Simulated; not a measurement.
# SiC/AlN/ZrB2: a contact from a semiconductor to a metal, part 4 of 5

Aim: where the metal's Fermi level sits in the semiconductor's gap in SiC/AlN/ZrB2, and what the stack passes. The semiconductor is SiC zinc blende(111), undoped, with its far face capped by hydrogen, and the metal is ZrB2 AlB2(0001), with AlN wurtzite(0001) between them (whole bilayers). After relaxation the nearest pair at the metal is Zr–Al at 3.10 Å, at a slant. The common net has a side of 3.097 Å, which strains the semiconductor by +0.0 %, the layer between by -1.1 % and the metal by -2.6 %, against typed lattice constants near PBE's. The first steps treat the bulk crystals alone.

PBE DFT, plane waves, PAW files (the session's first sound run).

So far, channels of the lower lead: step 5 (T(E) from the semiconductor into the metal, atomic planes …) 0.0278.

## 6. The contact's transmission, atomic planes in the barrier 8, gap between the electrodes 12.69 Å

Level of this step: PBE DFT, plane waves, PAW files; ballistic transmission by layer matching between semi-infinite leads.

System of this step: SiC/AlN/ZrB2. The cell holds 41 atoms: 7 C, 7 Si, 4 N, 4 Al, 6 Zr, 12 B and 1 H. Cell: a = 3.097 Å, b = 3.097 Å, c = 63.255 Å, α = 90.0°, β = 90.0°, γ = 120.0°. Regions: left electrode, 14 atoms (7 C and 7 Si); barrier, 8 atoms (4 N and 4 Al); right electrode, 18 atoms (6 Zr and 12 B). Vacuum lies along c.

A thicker layer between them.

Input file input.yaml:

```yaml
crystal:
  lattice:
    - [3.097, 0.0, 0.0]
    - [-1.5485, 2.6820806755, 0.0]
    - [0.0, 0.0, 63.2548556281]
  atoms:
    - { symbol: C, position: [0.66666667, 0.33333333, 0.1280534106] }
    - { symbol: Si, position: [0.0, 0.0, 0.1380464669] }
    - { symbol: C, position: [0.0, 0.0, 0.1680293525] }
    - { symbol: Si, position: [0.33333333, 0.66666667, 0.1780224088] }
    - { symbol: C, position: [0.33333333, 0.66666667, 0.2080052943] }
    - { symbol: Si, position: [0.66666667, 0.33333333, 0.2179983506] }
    - { symbol: C, position: [0.66666667, 0.33333333, 0.2479812362] }
    - { symbol: Si, position: [0.0, 0.0, 0.2579742925] }
    - { symbol: C, position: [0.0, 0.0, 0.287957178] }
    - { symbol: Si, position: [0.33333333, 0.66666667, 0.2979502344] }
    - { symbol: C, position: [0.33333333, 0.66666667, 0.3279331199] }
    - { symbol: Si, position: [0.66666667, 0.33333333, 0.3379261762] }
    - { symbol: C, position: [0.66666667, 0.33333333, 0.3681632286] }
    - { symbol: Si, position: [0.0, 0.0, 0.3774169593] }
    - { symbol: "N", position: [0.0, 0.0, 0.4060748975] }
    - { symbol: Al, position: [0.33333333, 0.66666667, 0.416784176] }
    - { symbol: "N", position: [0.33333333, 0.66666667, 0.4462837739] }
    - { symbol: Al, position: [0.0, 0.0, 0.4570492029] }
    - { symbol: "N", position: [0.0, 0.0, 0.4865648442] }
    - { symbol: Al, position: [0.33333333, 0.66666667, 0.4973063576] }
    - { symbol: "N", position: [0.33333333, 0.66666667, 0.5268057457] }
    - { symbol: Al, position: [0.0, 0.0, 0.5379505316] }
    - { symbol: Zr, position: [0.33333333, 0.66666667, 0.5779710314] }
    - { symbol: B, position: [0.66666667, 0.33333333, 0.6054947929] }
    - { symbol: B, position: [0.0, 0.0, 0.6055498283] }
    - { symbol: Zr, position: [0.33333333, 0.66666667, 0.6339825963] }
    - { symbol: B, position: [0.66666667, 0.33333333, 0.6623552588] }
    - { symbol: B, position: [0.0, 0.0, 0.6623552588] }
    - { symbol: Zr, position: [0.33333333, 0.66666667, 0.6907279213] }
    - { symbol: B, position: [0.66666667, 0.33333333, 0.7191005838] }
    - { symbol: B, position: [0.0, 0.0, 0.7191005838] }
    - { symbol: Zr, position: [0.33333333, 0.66666667, 0.7474732463] }
    - { symbol: B, position: [0.66666667, 0.33333333, 0.7758459088] }
    - { symbol: B, position: [0.0, 0.0, 0.7758459088] }
    - { symbol: Zr, position: [0.33333333, 0.66666667, 0.8042185713] }
    - { symbol: B, position: [0.66666667, 0.33333333, 0.8325912337] }
    - { symbol: B, position: [0.0, 0.0, 0.8325912337] }
    - { symbol: Zr, position: [0.33333333, 0.66666667, 0.8609638962] }
    - { symbol: B, position: [0.66666667, 0.33333333, 0.8893365587] }
    - { symbol: B, position: [0.0, 0.0, 0.8893365587] }
    - { symbol: H, position: [0.66666667, 0.33333333, 0.1106634413] }
kpoints:
  mp_grid: { grid: [12, 12, 1] }
scf:
  occupations: { method: fermi_dirac, width: 0.1 }
  max_iter: 150
hamiltonian:
  xc: pbe
efield:
  axis: 3
  dipole_correction: true
output:
  transmission:
    kmesh: [18, 18]
    e_range: [-2.5, 2.5]
    de: 0.05
    leads: [[5, 7], [31, 34]]
  dos: { projected: true, e_range: [-6, 5], de: 0.05 }
  write_potential: true
  write_density: true
  volumetric_format: npy
```

On the command line:

```bash
$ dft run input.yaml --threads 4 --pin off --max-ram 10240MiB --backend cpu --events-out ev --progress --plain --runs-dir out
```

Numbers of over 12 decimals in the logs are rounded to 6 here.

What it wrote:

```text
[...]
Crystal: 41 atoms, lattice volume = 525.420 Å³
Basis set: ecut = 420 eV, 10219 PW (Γ)
Bands: 140, of which v1, the nominal top of the filled ones, is band 99 counted from 1 (98 counted from 0)
Symmetry: 6 space group operations
[...]
k-points: 19 of 144 (time reversal used)
[...]
SCF iter   1: F=—  HF=-36912.388645 eV  |F-HF|=—  |Δ(HF+E_count)|=         —  Δρ=1.18e-2  dr2=2.05e2  ethr=1.77e-3  p=-0.077 e·Å  D=-2.65e-2 V/Å  ΔV_dip=1.67 eV  dr2_dipole=3.40e2  V_vac-E_F(+/−)=5.83/4.13 eV  ⟨swp⟩=8.9  Hψ=14545  notcnv=0  defer=259
[...]
SCF iter  16: F=-36911.190469 eV  HF=-36911.190469 eV  |F-HF|=1.93e-8  |Δ(HF+E_count)|=   3.14e-9  Δρ=1.36e-6  dr2=3.42e-8  ethr=5.08e-11  p=-0.158 e·Å  D=-5.43e-2 V/Å  ΔV_dip=3.43 eV  dr2_dipole=2.25e-9  V_vac-E_F(+/−)=6.17/2.74 eV  ⟨swp⟩=4.1  Hψ=5029  notcnv=0
[...]
SCF 1 converged in 16 iterations: F = -36911.190469 eV  dr2 = 3.42e-8
[...]
transmission: 200 of 1998 steps passed
transmission: 400 of 1998 steps passed
[...]
transmission: 1998 of 1998 steps passed
[...]
SCF converged after 16 iterations
Free energy (F): -36911.190469 eV
[...]
Internal energy: -36911.043580 eV  (E = F + TS)
E sigma→0 (E₀):  -36911.117025 eV
Entropy (-TS):   -0.146889 eV (-3.583 meV/atom)
Fermi energy:    9.182099 eV
Dipole field:    D = -0.054318 V/Å  (p = -0.157722 e·Å, saw-weighted, corrected)
Work function:   Φ+ = 6.1669 eV (in doubt: plateau slope 3.8e-2 eV/Å)   Φ− = 2.7351 eV
[...]
--- Band table (eV; the first three rows and the last of 19) ---
  k-point 0: bands = [... 95 lower, 9.4269, 9.5950, 10.1907, 10.1907, 10.2082, 10.3994, 10.3994, 10.5293, ... 37 higher]
  k-point 1: bands = [... 95 lower, 9.1223, 9.4284, 9.8049, 9.9996, 10.3422, 10.4207, 10.5277, 10.6254, ... 37 higher]
  k-point 2: bands = [... 95 lower, 8.6912, 8.7117, 9.0430, 9.4930, 10.2865, 10.6278, 10.7098, 10.9305, ... 37 higher]
  k-point 18: bands = [... 95 lower, 6.8715, 8.3203, 8.9952, 9.4714, 9.4714, 11.1110, 11.1443, 11.1473, ... 37 higher]
--- Transmission ---
  basis      : 73 plane waves across, 54 finite elements along
  points     : 37, standing for a mesh of 18 x 18
[...]
channels       : 2.777778e-2 a spin
[...]
slowest decay  : 0.0678 /Å at (0.4444, 0.0556)
[...]
channels       : 2.067901e-1 a spin
[...]
slowest decay  : 0.0096 /Å at (0.2222, 0.2222)
  junction   : crystal 0 to crystal 1, 16.95 to 45.69 Å
    transmission   : 0.000000e0 a spin
[...]
```

Run time: 2.9 min. Hardware: 4 threads of Arm Neoverse V2, shared host; peak memory 2.8 GiB; 11 min of CPU time.

This step gave:

| Quantity | Value |
| --- | --- |
| free energy | -36911.1905 eV |
| Fermi energy | 9.182 eV |
| potential step in the lower lead | 124.5 meV |
| potential step in the upper lead | 133.9 meV |

One spin. Transmission, zone mean against energy, zero at the Fermi level:

```csv
energy (eV),"transmission, zone mean"
-2.400,3.1e-4
-2.200,3.0e-5
-2.000,4.4e-5
-1.800,3.9e-5
-1.600,1.6e-5
-1.400,0
-1.200,0
-1.000,0
-0.800,0
-0.600,0
-0.400,0
-0.200,0
0.000,0
0.200,0
0.400,0
0.600,1.6e-6
0.800,4.4e-6
1.000,1.4e-5
1.200,3.7e-5
1.400,1.6e-4
1.600,0.0206
1.750,0.0289
1.800,0.0263
2.000,0.0232
2.200,0.0527
2.400,0.0919
```

One spin. The open channels, zone mean by energy, zero at the Fermi level:

```csv
energy (eV),lower lead,upper lead
-2.50,0.972,0.559
-2.35,0.75,0.790
-2.25,0.620,0.920
-2.10,0.472,1
-1.95,0.398,0.926
-1.80,0.287,0.870
-1.70,0.157,0.769
-1.55,0.0463,0.731
-1.40,0,0.787
-1.30,0,0.75
-1.15,0,0.657
-1.00,0,0.472
-0.90,0,0.528
-0.75,0,0.546
-0.60,0,0.429
-0.45,0,0.262
-0.35,0,0.225
-0.20,0,0.299
-0.05,0.00926,0.299
0.00,0.0278,0.207
0.05,0.0278,0.207
0.20,0.0648,0.244
0.35,0.120,0.466
0.45,0.120,0.522
0.60,0.176,0.559
0.75,0.176,0.725
0.90,0.231,0.769
1.00,0.306,0.775
1.15,0.306,1.05
1.30,0.343,1.11
1.40,0.361,1.22
1.55,0.472,1.38
1.70,0.528,1.40
1.80,0.565,1.52
1.95,0.602,1.60
2.10,0.639,1.64
2.25,0.713,1.62
2.35,0.806,1.65
2.50,0.898,1.63
```

Projected DOS an atom over height of the atomic layer and energy from the Fermi level. Layers: H C Si C Si C Si C Si C Si C Si C Si N Al N Al N Al N Al Zr B2 Zr B2 Zr B2 Zr B2 Zr B2 Zr B2; projections on atoms miss part of the total, and the computed bands can run out at the top of the range; a column is the mean of 3 neighbouring layers, the last of those left over.

Ten even steps from '0' (0.00 states/eV) to '9' (1.02 states/eV), each cell a mean:
```
222121256966
223221245855
222232443746
224221334635
111234234744
111123133433
011111053533
000010032522
000000011211
000000000103
000000021118
000000072213
000000032325
110000044532
232200035658
364410154544
364621356663
364644765642
364546644332
354548433332
343437322222
333448232222
```
Columns: height of the atomic layer (Å) from 7.94 to 55.4 (not evenly spaced); rows upwards: energy from the Fermi level (eV) from -6 to 5.

The semiconductor's channels close between -1.55 and -0.15 eV. In the worse lead the potential repeats within 134 meV, which the program flags as too much for a lead, so the metal lead, which has this step, is on the short side. At one or more of this run's solves the program warned of density in the dipole ramp over its bound, where dipole, forces and levels can be off.

## 7. The contact's transmission, atomic planes in the barrier 12, gap between the electrodes 17.78 Å

System of this step: SiC/AlN/ZrB2. The cell holds 45 atoms: 7 C, 7 Si, 6 N, 6 Al, 6 Zr, 12 B and 1 H. Cell: a = 3.097 Å, b = 3.097 Å, c = 68.348 Å, α = 90.0°, β = 90.0°, γ = 120.0°. Regions: left electrode, 14 atoms (7 C and 7 Si); barrier, 12 atoms (6 N and 6 Al); right electrode, 18 atoms (6 Zr and 12 B). Vacuum lies along c.

A thicker layer between them.

Input file input.yaml:

```yaml
crystal:
  lattice:
    - [3.097, 0.0, 0.0]
    - [-1.5485, 2.6820806755, 0.0]
    - [0.0, 0.0, 68.3482613278]
  atoms:
    - { symbol: C, position: [0.66666667, 0.33333333, 0.1185106957] }
    - { symbol: Si, position: [0.0, 0.0, 0.1277590558] }
    - { symbol: C, position: [0.0, 0.0, 0.1555075758] }
    - { symbol: Si, position: [0.33333333, 0.66666667, 0.164755936] }
    - { symbol: C, position: [0.33333333, 0.66666667, 0.1925044559] }
    - { symbol: Si, position: [0.66666667, 0.33333333, 0.2017528161] }
    - { symbol: C, position: [0.66666667, 0.33333333, 0.2295013361] }
    - { symbol: Si, position: [0.0, 0.0, 0.2387496962] }
    - { symbol: C, position: [0.0, 0.0, 0.2664982162] }
    - { symbol: Si, position: [0.33333333, 0.66666667, 0.2757465763] }
    - { symbol: C, position: [0.33333333, 0.66666667, 0.3034950963] }
    - { symbol: Si, position: [0.66666667, 0.33333333, 0.3127434564] }
    - { symbol: C, position: [0.66666667, 0.33333333, 0.3407272024] }
    - { symbol: Si, position: [0.0, 0.0, 0.3492913324] }
    - { symbol: "N", position: [0.0, 0.0, 0.375813642] }
    - { symbol: Al, position: [0.33333333, 0.66666667, 0.3857248505] }
    - { symbol: "N", position: [0.33333333, 0.66666667, 0.4130260981] }
    - { symbol: Al, position: [0.0, 0.0, 0.4229892726] }
    - { symbol: "N", position: [0.0, 0.0, 0.4503053681] }
    - { symbol: Al, position: [0.33333333, 0.66666667, 0.4602464092] }
    - { symbol: "N", position: [0.33333333, 0.66666667, 0.4875474626] }
    - { symbol: Al, position: [0.0, 0.0, 0.4975106372] }
    - { symbol: "N", position: [0.0, 0.0, 0.5248267326] }
    - { symbol: Al, position: [0.33333333, 0.66666667, 0.5347677738] }
    - { symbol: "N", position: [0.33333333, 0.66666667, 0.5620688272] }
    - { symbol: Al, position: [0.0, 0.0, 0.5723830885] }
    - { symbol: Zr, position: [0.33333333, 0.66666667, 0.609421206] }
    - { symbol: B, position: [0.66666667, 0.33333333, 0.6348938593] }
    - { symbol: B, position: [0.0, 0.0, 0.6349447933] }
    - { symbol: Zr, position: [0.33333333, 0.66666667, 0.6612587127] }
    - { symbol: B, position: [0.66666667, 0.33333333, 0.6875170056] }
    - { symbol: B, position: [0.0, 0.0, 0.6875170056] }
    - { symbol: Zr, position: [0.33333333, 0.66666667, 0.7137752986] }
    - { symbol: B, position: [0.66666667, 0.33333333, 0.7400335916] }
    - { symbol: B, position: [0.0, 0.0, 0.7400335916] }
    - { symbol: Zr, position: [0.33333333, 0.66666667, 0.7662918845] }
    - { symbol: B, position: [0.66666667, 0.33333333, 0.7925501775] }
    - { symbol: B, position: [0.0, 0.0, 0.7925501775] }
    - { symbol: Zr, position: [0.33333333, 0.66666667, 0.8188084705] }
    - { symbol: B, position: [0.66666667, 0.33333333, 0.8450667635] }
    - { symbol: B, position: [0.0, 0.0, 0.8450667635] }
    - { symbol: Zr, position: [0.33333333, 0.66666667, 0.8713250564] }
    - { symbol: B, position: [0.66666667, 0.33333333, 0.8975833494] }
    - { symbol: B, position: [0.0, 0.0, 0.8975833494] }
    - { symbol: H, position: [0.66666667, 0.33333333, 0.1024166506] }
kpoints:
  mp_grid: { grid: [12, 12, 1] }
scf:
  occupations: { method: fermi_dirac, width: 0.1 }
  max_iter: 150
hamiltonian:
  xc: pbe
efield:
  axis: 3
  dipole_correction: true
output:
  transmission:
    kmesh: [18, 18]
    e_range: [-2.5, 2.5]
    de: 0.05
    leads: [[5, 7], [35, 38]]
  dos: { projected: true, e_range: [-6, 5], de: 0.05 }
  write_potential: true
  write_density: true
  volumetric_format: npy
```

What it wrote:

```text
[...]
Crystal: 45 atoms, lattice volume = 567.728 Å³
Basis set: ecut = 420 eV, 11041 PW (Γ)
Bands: 152, of which v1, the nominal top of the filled ones, is band 107 counted from 1 (106 counted from 0)
Symmetry: 6 space group operations
[...]
k-points: 19 of 144 (time reversal used)
[...]
points     : 37, standing for a mesh of 18 x 18
[...]
channels       : 2.777778e-2 a spin
[...]
slowest decay  : 0.0692 /Å at (0.4444, 0.0556)
[...]
channels       : 2.067901e-1 a spin
[...]
slowest decay  : 0.0074 /Å at (0.2222, 0.2222)
  junction   : crystal 0 to crystal 1, 16.95 to 50.78 Å
    transmission   : 0.000000e0 a spin
[...]
[key lines of the parts left out:]
SCF converged after 17 iterations
Free energy (F): -38759.611093 eV
Fermi energy:    9.232694 eV
Dipole field:    D = -0.050296 V/Å  (p = -0.157801 e·Å, saw-weighted, corrected)
Work function:   Φ+ = 6.1635 eV (in doubt: plateau slope 9.6e-2 eV/Å)   Φ− = 2.7350 eV
```

Wall time 3.4 min (4 threads); peak memory 3.2 GiB; 13 min of CPU time.

The semiconductor's channels close between -1.55 and -0.15 eV. In the worse lead the potential repeats within 133 meV, which the program flags as too much for a lead, so the metal lead, which has this step, is on the short side. At one or more of this run's solves the program warned of density in the dipole ramp over its bound, where dipole, forces and levels can be off.

## 8. The series together

Times are for 4 threads of Arm Neoverse V2, shared host. Results by setting:

```csv
no.,gap between the electrodes (Å),potential step in the lower lead (meV),time,memory (GiB)
1,7.59,124.8,2.5 min,2.4
2,12.69,124.5,2.9 min,2.8
3,17.78,123.1,3.4 min,3.2
```

The runs together. The transmission, zone mean by energy, zero at the Fermi level:

```csv
energy (eV),7.59,12.69,17.78
-2.400,0.00243,3.1e-4,1.8e-5
-2.200,0.00213,3.0e-5,7.8e-4
-2.000,0.00323,4.4e-5,1.4e-6
-1.800,0.00266,3.9e-5,1.4e-6
-1.600,7.5e-4,1.6e-5,6.7e-7
-1.400,0,0,0
-1.200,0,0,0
-1.000,0,0,0
-0.800,0,0,0
-0.600,0,0,0
-0.400,0,0,0
-0.200,0,0,0
0.000,0,0,0
0.200,0,0,0
0.400,0,0,0
0.600,1.3e-4,1.6e-6,2.3e-8
0.800,1.4e-4,4.4e-6,9.6e-8
1.000,4.0e-4,1.4e-5,6.4e-7
1.200,0.00120,3.7e-5,2.3e-6
1.400,0.00367,1.6e-4,1.3e-5
1.600,0.0780,0.0206,5.5e-4
1.700,0.0530,0.0220,0.0105
1.800,0.0433,0.0263,0.00471
2.000,0.0469,0.0232,0.00522
2.200,0.0545,0.0527,0.0102
2.400,0.104,0.0919,0.0218
```

(Part 4 of 5 ends here.)

[Logs are printed without paths, hosts, clocks, repeated set-up lines and the standing remarks that a program may print on its own settings, such as how far it seeks lower states.]

[Hosts, paths, dates, database ids (printed as entryN), source tags and the programs' standing remarks are cut or masked in the printed files.]
